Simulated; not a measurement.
# Rh(111) / 1 layer Pd(111) / Rh(111): resistance against film thickness, part 2 of 3

How does the resistance across the layers grow with the film in Rh(111) / 1 layer Pd(111) / Rh(111)?

unnamed code; plane-wave DFT, PBE, PAW files; ballistic transport by layer matching (Landauer), zero bias; PAW set soft_1 (the session's first sound run).

So far. Step 2 (With 1 layer): The lead's potential steps by 10 meV from period to period, small in itself. The program estimates the junction's conductance to 2.2 % from the k-mesh, 0.2 % from the leads' distance from neutral and 4.6 % from their steps.

## 3. With 3 layers, k-mesh 16×16×1, film layers 3

The stack now holds 3 film layers; the k-mesh follows the cell, and the energies span -0.27 to 0.27 eV.

System of this step: Rh(111) / 3 layers Pd(111) / Rh(111). The cell holds 12 atoms: 9 Rh and 3 Pd. Its edges and angles: a = 2.689 Å, b = 2.689 Å, c = 26.810 Å, α = 90.0°, β = 90.0°, γ = 120.0°. It derives from Rh and Pd. Regions: lead, 9 atoms (9 Rh); films, 3 atoms (3 Pd). The structure is stacked along c, and the current runs across the ab planes.

The input, input.yaml:

```yaml
crystal:
  lattice:
    - [2.6891977995, 0.0, 0.0]
    - [-1.3445988998, 2.3289136102, 0.0]
    - [0.0, 0.0, 26.8095044458]
  atoms:
    - { symbol: Rh, position: [0.0, 0.0, 0.0409504177] }
    - { symbol: Rh, position: [0.3333333333, 0.6666666667, 0.122851253] }
    - { symbol: Rh, position: [0.6666666667, 0.3333333333, 0.2047520883] }
    - { symbol: Rh, position: [0.0, 0.0, 0.2866529236] }
    - { symbol: Pd, position: [0.3333333333, 0.6666666667, 0.371418755] }
    - { symbol: Pd, position: [0.6666666667, 0.3333333333, 0.4590495823] }
    - { symbol: Pd, position: [0.0, 0.0, 0.5466804097] }
    - { symbol: Rh, position: [0.3333333333, 0.6666666667, 0.631446241] }
    - { symbol: Rh, position: [0.6666666667, 0.3333333333, 0.7133470764] }
    - { symbol: Rh, position: [0.0, 0.0, 0.7952479117] }
    - { symbol: Rh, position: [0.3333333333, 0.6666666667, 0.877148747] }
    - { symbol: Rh, position: [0.6666666667, 0.3333333333, 0.9590495823] }
kpoints:
  mp_grid: { grid: [16, 16, 1] }
hamiltonian:
  xc: pbe
  pseudopotentials: { kind: paw, paw: { folder: soft_1 } }
scf:
  occupations: { method: fermi_dirac, width: 0.1 }
output:
  transmission:
    leads: [[0, 1]]
    kmesh: [32, 32]
    e_range: [-0.27, 0.27]
    de: 0.036
  write_potential: true
  write_density: true
  volumetric_format: npy
```

On the command line:

```console
dft run input.yaml --threads 4 --pin off --max-ram 8192MiB --backend cpu --events-out ev --progress --plain --runs-dir out
```

Numbers of over 12 decimals in the logs are rounded to 6 here.

What it wrote:

```text
[...]
Crystal: 12 atoms, lattice volume = 167.905 Å³
Basis set: ecut = 420 eV, 3323 PW (Γ)
Bands: 125, of which v1, the nominal top of the filled ones, is band 104 counted from 1 (103 counted from 0)
Symmetry: 12 space group operations
[...]
k-points: 30 of 256
[...]
--- Transmission ---
  basis      : 55 plane waves across, 48 finite elements along
  points     : 102, standing for a mesh of 32 x 32
[...]
filled         : 9.9 meV under the level at which it is neutral
    channels       : 1.792969e0 a spin
[...]
slowest decay  : 0.0619 /Å at (0.4062, 0.1875)
  junction   : crystal 0 to crystal 0, -0.70 to 23.92 Å
    transmission   : 8.057805e-1 a spin
[...]
resistance     : 5.6118e-4 Ω µm² beyond half of each lead's own
[key lines of the parts left out:]
SCF converged after 11 iterations
Free energy (F): -78545.178021 eV
Fermi energy:    21.722826 eV
```

The job ended after 66 s (4 threads of Arm Neoverse V2, shared host; peak memory 0.94 GiB).

This step gave:

```
free energy                                                                : -78545.1780 eV
energy at zero smearing                                                    : -78544.8857 eV
Fermi energy                                                               : 21.72 eV
step of the lead's potential                                               : 3.4 meV
ballistic conductance of the lead                                          : 2.23e15 S/m²
estimated errors of the lead's conductance                                 : 0, 3, 0.2 % (band edges, k-mesh, distance from neutral)
lead conductance per cell                                                  : 1.799 G₀
conductance of the junction                                                : 9.90e14 S/m²
junction conductance per cell                                              : 0.7999 G₀
estimated errors of the junction's conductance                             : 0.3, 0.5, 2.8, 37.1, 0.9 % (energy step, band edges, k-mesh, leads' steps, distance from neutral)
area resistance that the stack adds (contact term taken off, spin by spin) : 0.5612 fΩ m²
```

Per spin. Table of transmission, zone mean by energy, zero at the Fermi level:

```
energy (eV)  transmission, zone mean
     -0.270                    0.949
     -0.234                    0.932
     -0.198                    0.949
     -0.162                    0.929
     -0.126                    0.904
     -0.090                    0.873
     -0.054                    0.846
     -0.018                    0.809
      0.018                    0.806
      0.054                    0.762
      0.090                    0.713
      0.126                    0.667
      0.162                    0.620
      0.198                    0.597
      0.234                    0.589
      0.270                    0.575
```

The conductance of the junction is 9.9e14 S/m², 33 % under the 1.5e15 S/m² of the last finished run. The estimate from the leads' steps, 37 %, is larger still.

## 4. With 5 layers, k-mesh 16×16×1, film layers 5

The stack now holds 5 film layers; the k-mesh follows the cell, and the energies span -0.27 to 0.27 eV.

System of this step: Rh(111) / 5 layers Pd(111) / Rh(111). The cell holds 15 atoms: 10 Rh and 5 Pd. Its edges and angles: a = 2.689 Å, b = 2.689 Å, c = 33.704 Å, α = 90.0°, β = 90.0°, γ = 120.0°. It derives from Rh and Pd. Regions: lead, 10 atoms (10 Rh); films, 5 atoms (5 Pd). The structure is stacked along c, and the current runs across the ab planes.

input.yaml, the sections that differ from step 3:

```yaml
crystal:
  lattice:
    - [2.6891977995, 0.0, 0.0]
    - [-1.3445988998, 2.3289136102, 0.0]
    - [0.0, 0.0, 33.7039033658]
  atoms:
    - { symbol: Rh, position: [0.0, 0.0, 0.0325736872] }
    - { symbol: Rh, position: [0.3333333333, 0.6666666667, 0.0977210615] }
    - { symbol: Rh, position: [0.6666666667, 0.3333333333, 0.1628684358] }
    - { symbol: Rh, position: [0.0, 0.0, 0.2280158101] }
    - { symbol: Pd, position: [0.3333333333, 0.6666666667, 0.295442123] }
    - { symbol: Pd, position: [0.6666666667, 0.3333333333, 0.3651473743] }
    - { symbol: Pd, position: [0.0, 0.0, 0.4348526257] }
    - { symbol: Pd, position: [0.3333333333, 0.6666666667, 0.504557877] }
    - { symbol: Pd, position: [0.6666666667, 0.3333333333, 0.5742631284] }
    - { symbol: Rh, position: [0.0, 0.0, 0.6416894412] }
    - { symbol: Rh, position: [0.3333333333, 0.6666666667, 0.7068368155] }
    - { symbol: Rh, position: [0.6666666667, 0.3333333333, 0.7719841899] }
    - { symbol: Rh, position: [0.0, 0.0, 0.8371315642] }
    - { symbol: Rh, position: [0.3333333333, 0.6666666667, 0.9022789385] }
    - { symbol: Rh, position: [0.6666666667, 0.3333333333, 0.9674263128] }
# kpoints, hamiltonian, scf, output: as in step 3
```

What it wrote:

```text
[...]
Crystal: 15 atoms, lattice volume = 211.084 Å³
Basis set: ecut = 420 eV, 4199 PW (Γ)
Bands: 156, of which v1, the nominal top of the filled ones, is band 130 counted from 1 (129 counted from 0)
Symmetry: 12 space group operations
[...]
k-points: 30 of 256
[...]
--- Transmission ---
  basis      : 55 plane waves across, 56 finite elements along
  points     : 102, standing for a mesh of 32 x 32
[...]
filled         : 11.2 meV under the level at which it is neutral
    channels       : 1.792969e0 a spin
[...]
slowest decay  : 0.0651 /Å at (0.4062, 0.1875)
  junction   : crystal 0 to crystal 0, -1.50 to 30.01 Å
    transmission   : 7.004756e-1 a spin
[...]
resistance     : 6.6444e-4 Ω µm² beyond half of each lead's own
[key lines of the parts left out:]
SCF converged after 12 iterations
Free energy (F): -98893.947058 eV
Fermi energy:    21.488254 eV
```

Run time: 1.9 min. Hardware: 4 threads; peak memory 1.3 GiB; 5.2 min of CPU time.

This step gave:

* free energy: -98893.9471 eV
* energy at zero smearing: -98893.5782 eV
* Fermi energy: 21.49 eV
* step of the lead's potential: 1.7 meV
* ballistic conductance of the lead: 2.22e15 S/m²
* lead conductance per cell: 1.798 G₀
* conductance of the junction: 8.98e14 S/m²
* junction conductance per cell: 0.7256 G₀
* estimated errors of the junction's conductance: 0.2, 1, 3.3, 2.8, 1.3 % (energy step, band edges, k-mesh, leads' steps, distance from neutral)
* area resistance that the stack adds (contact term taken off, spin by spin): 0.6644 fΩ m²

Per spin. Table of transmission, zone mean by energy, zero at the Fermi level:

```
energy (eV)  transmission, zone mean
     -0.270                    0.980
     -0.234                    0.905
     -0.198                    0.907
     -0.162                    0.864
     -0.126                    0.844
     -0.090                    0.796
     -0.054                    0.769
     -0.018                    0.747
      0.018                    0.700
      0.054                    0.675
      0.090                    0.677
      0.126                    0.630
      0.162                    0.561
      0.198                    0.496
      0.234                    0.467
      0.270                    0.453
```

The conductance of the junction is 9.0e14 S/m², 9.3 % under the 9.9e14 S/m² of the last finished run.

## 5. With 7 layers, k-mesh 16×16×1, film layers 7

The stack now holds 7 film layers; the k-mesh follows the cell, and the energies span -0.27 to 0.27 eV.

System of this step: Rh(111) / 7 layers Pd(111) / Rh(111). The cell holds 15 atoms: 8 Rh and 7 Pd. Cell: a = 2.689 Å, b = 2.689 Å, c = 34.011 Å, α = 90.0°, β = 90.0°, γ = 120.0°. It derives from Rh and Pd. Regions: lead, 8 atoms (8 Rh); films, 7 atoms (7 Pd). The structure is stacked along c, and the current runs across the ab planes.

input.yaml, the sections that differ from step 4:

```yaml
crystal:
  lattice:
    - [2.6891977995, 0.0, 0.0]
    - [-1.3445988998, 2.3289136102, 0.0]
    - [0.0, 0.0, 34.0111398596]
  atoms:
    - { symbol: Rh, position: [0.0, 0.0, 0.0322794358] }
    - { symbol: Rh, position: [0.3333333333, 0.6666666667, 0.0968383073] }
    - { symbol: Rh, position: [0.6666666667, 0.3333333333, 0.1613971788] }
    - { symbol: Rh, position: [0.0, 0.0, 0.2259560504] }
    - { symbol: Pd, position: [0.3333333333, 0.6666666667, 0.2927732738] }
    - { symbol: Pd, position: [0.6666666667, 0.3333333333, 0.3618488492] }
    - { symbol: Pd, position: [0.0, 0.0, 0.4309244246] }
    - { symbol: Pd, position: [0.3333333333, 0.6666666667, 0.5] }
    - { symbol: Pd, position: [0.6666666667, 0.3333333333, 0.5690755754] }
    - { symbol: Pd, position: [0.0, 0.0, 0.6381511508] }
    - { symbol: Pd, position: [0.3333333333, 0.6666666667, 0.7072267262] }
    - { symbol: Rh, position: [0.6666666667, 0.3333333333, 0.7740439496] }
    - { symbol: Rh, position: [0.0, 0.0, 0.8386028212] }
    - { symbol: Rh, position: [0.3333333333, 0.6666666667, 0.9031616927] }
    - { symbol: Rh, position: [0.6666666667, 0.3333333333, 0.9677205642] }
# kpoints, hamiltonian, scf, output: as in step 4
```

What it wrote:

```text
[...]
Crystal: 15 atoms, lattice volume = 213.009 Å³
Basis set: ecut = 420 eV, 4211 PW (Γ)
Bands: 158, of which v1, the nominal top of the filled ones, is band 131 counted from 1 (130 counted from 0)
Symmetry: 12 space group operations
[...]
k-points: 30 of 256
[...]
--- Transmission ---
  basis      : 55 plane waves across, 60 finite elements along
  points     : 102, standing for a mesh of 32 x 32
[...]
filled         : 16.4 meV under the level at which it is neutral
    channels       : 1.804688e0 a spin
[...]
slowest decay  : 0.0765 /Å at (0.4062, 0.1875)
  junction   : crystal 0 to crystal 0, 0.70 to 32.51 Å
    transmission   : 6.859391e-1 a spin
[...]
resistance     : 6.8749e-4 Ω µm² beyond half of each lead's own
[key lines of the parts left out:]
SCF converged after 12 iterations
Free energy (F): -100033.843971 eV
Fermi energy:    21.129075 eV
```

Run time: 92 s. Hardware: 4 threads; peak memory 1.3 GiB.

This step gave:

| Property | Result |
| --- | --- |
| free energy | -100033.8440 eV |
| energy at zero smearing | -100033.4619 eV |
| Fermi energy | 21.13 eV |
| step of the lead's potential | 12.1 meV |
| estimated errors of the lead's conductance | 0, 3, 0.4 % (band edges, k-mesh, distance from neutral) |
| lead conductance per cell | 1.796 G₀ |
| conductance of the junction | 8.79e14 S/m² |
| junction conductance per cell | 0.7106 G₀ |
| estimated errors of the junction's conductance | 0.3, 0.8, 3.6, 13.6, 2.4 % (energy step, band edges, k-mesh, leads' steps, distance from neutral) |
| area resistance that the stack adds (contact term taken off, spin by spin) | 0.6875 fΩ m² |

Per spin. Table of transmission, zone mean by energy, zero at the Fermi level:

```
energy (eV)  transmission, zone mean
     -0.270                    0.971
     -0.234                    0.930
     -0.198                    0.921
     -0.162                    0.882
     -0.126                    0.855
     -0.090                    0.789
     -0.054                    0.746
     -0.018                    0.756
      0.018                    0.686
      0.054                    0.658
      0.090                    0.584
      0.126                    0.562
      0.162                    0.568
      0.198                    0.506
      0.234                    0.458
      0.270                    0.429
```

The conductance of the junction is 8.8e14 S/m², 2.1 % under the 9.0e14 S/m² of the last finished run, within the error estimates, leads' steps apart, of 3.3 and 3.6 %. The estimate from the leads' steps, 14 %, is larger still.

## 6. With 9 layers, k-mesh 16×16×1, film layers 9

The stack now holds 9 film layers; the k-mesh follows the cell, and the energies span -0.27 to 0.27 eV.

System of this step: Rh(111) / 9 layers Pd(111) / Rh(111). The cell holds 18 atoms: 9 Rh and 9 Pd. Its edges and angles: a = 2.689 Å, b = 2.689 Å, c = 40.906 Å, α = 90.0°, β = 90.0°, γ = 120.0°. It derives from Rh and Pd. Regions: lead, 9 atoms (9 Rh); films, 9 atoms (9 Pd). The structure is stacked along c, and the current runs across the ab planes.

input.yaml, the sections that differ from step 5:

```yaml
crystal:
  lattice:
    - [2.6891977995, 0.0, 0.0]
    - [-1.3445988998, 2.3289136102, 0.0]
    - [0.0, 0.0, 40.9055387797]
  atoms:
    - { symbol: Rh, position: [0.0, 0.0, 0.0268389181] }
    - { symbol: Rh, position: [0.3333333333, 0.6666666667, 0.0805167542] }
    - { symbol: Rh, position: [0.6666666667, 0.3333333333, 0.1341945904] }
    - { symbol: Rh, position: [0.0, 0.0, 0.1878724266] }
    - { symbol: Pd, position: [0.3333333333, 0.6666666667, 0.2434279821] }
    - { symbol: Pd, position: [0.6666666667, 0.3333333333, 0.3008612571] }
    - { symbol: Pd, position: [0.0, 0.0, 0.358294532] }
    - { symbol: Pd, position: [0.3333333333, 0.6666666667, 0.415727807] }
    - { symbol: Pd, position: [0.6666666667, 0.3333333333, 0.4731610819] }
    - { symbol: Pd, position: [0.0, 0.0, 0.5305943569] }
    - { symbol: Pd, position: [0.3333333333, 0.6666666667, 0.5880276318] }
    - { symbol: Pd, position: [0.6666666667, 0.3333333333, 0.6454609068] }
    - { symbol: Pd, position: [0.0, 0.0, 0.7028941817] }
    - { symbol: Rh, position: [0.3333333333, 0.6666666667, 0.7584497373] }
    - { symbol: Rh, position: [0.6666666667, 0.3333333333, 0.8121275734] }
    - { symbol: Rh, position: [0.0, 0.0, 0.8658054096] }
    - { symbol: Rh, position: [0.3333333333, 0.6666666667, 0.9194832458] }
    - { symbol: Rh, position: [0.6666666667, 0.3333333333, 0.9731610819] }
# kpoints, hamiltonian, scf, output: as in step 5
```

What it wrote:

```text
[...]
Crystal: 18 atoms, lattice volume = 256.188 Å³
Basis set: ecut = 420 eV, 5099 PW (Γ)
Bands: 189, of which v1, the nominal top of the filled ones, is band 158 counted from 1 (157 counted from 0)
Symmetry: 12 space group operations
[...]
k-points: 30 of 256
[...]
--- Transmission ---
  basis      : 55 plane waves across, 69 finite elements along
  points     : 102, standing for a mesh of 32 x 32
[...]
filled         : 11.1 meV under the level at which it is neutral
    channels       : 1.792969e0 a spin
[...]
slowest decay  : 0.0649 /Å at (0.4062, 0.1875)
  junction   : crystal 0 to crystal 0, -0.70 to 38.01 Å
    transmission   : 6.576006e-1 a spin
[...]
resistance     : 6.9807e-4 Ω µm² beyond half of each lead's own
[key lines of the parts left out:]
SCF converged after 13 iterations
Free energy (F): -120382.602635 eV
Fermi energy:    21.039367 eV
```

Elapsed: 2 min, on 4 threads; peak memory 1.7 GiB; 7 min of CPU time.

Numbers from this step:

| Property | Result |
| --- | --- |
| free energy | -120382.6026 eV |
| energy at zero smearing | -120382.1405 eV |
| Fermi energy | 21.04 eV |
| step of the lead's potential | 3.8 meV |
| estimated errors of the lead's conductance | 0, 3, 0.2 % (band edges, k-mesh, distance from neutral) |
| lead conductance per cell | 1.798 G₀ |
| conductance of the junction | 8.71e14 S/m² |
| junction conductance per cell | 0.7044 G₀ |
| estimated errors of the junction's conductance | 0.6, 1.4, 3.6, 7.8, 1.7 % (energy step, band edges, k-mesh, leads' steps, distance from neutral) |
| area resistance that the stack adds (contact term taken off, spin by spin) | 0.6981 fΩ m² |

Per spin. Table of transmission, zone mean by energy, zero at the Fermi level:

```
energy (eV)  transmission, zone mean
     -0.270                    0.950
     -0.234                    0.895
     -0.198                    0.884
     -0.162                    0.860
     -0.126                    0.857
     -0.090                    0.810
     -0.054                    0.766
     -0.018                    0.730
      0.018                    0.658
      0.054                    0.650
      0.090                    0.616
      0.126                    0.560
      0.162                    0.545
      0.198                    0.523
      0.234                    0.440
      0.270                    0.441
```

The conductance of the junction is 8.7e14 S/m², 0.87 % under the 8.8e14 S/m² of the last finished run, within the error estimates, leads' steps apart, of 3.6 and 3.6 %.

(Part 2 of 3 ends here.)

[Logs are printed without paths, hosts, clocks, repeated set-up lines and the standing remarks that a program may print on its own settings, such as how far it seeks lower states.]

[Hosts, paths, dates, database ids (printed as entryN), source tags and the programs' standing remarks are cut or masked in the printed files.]
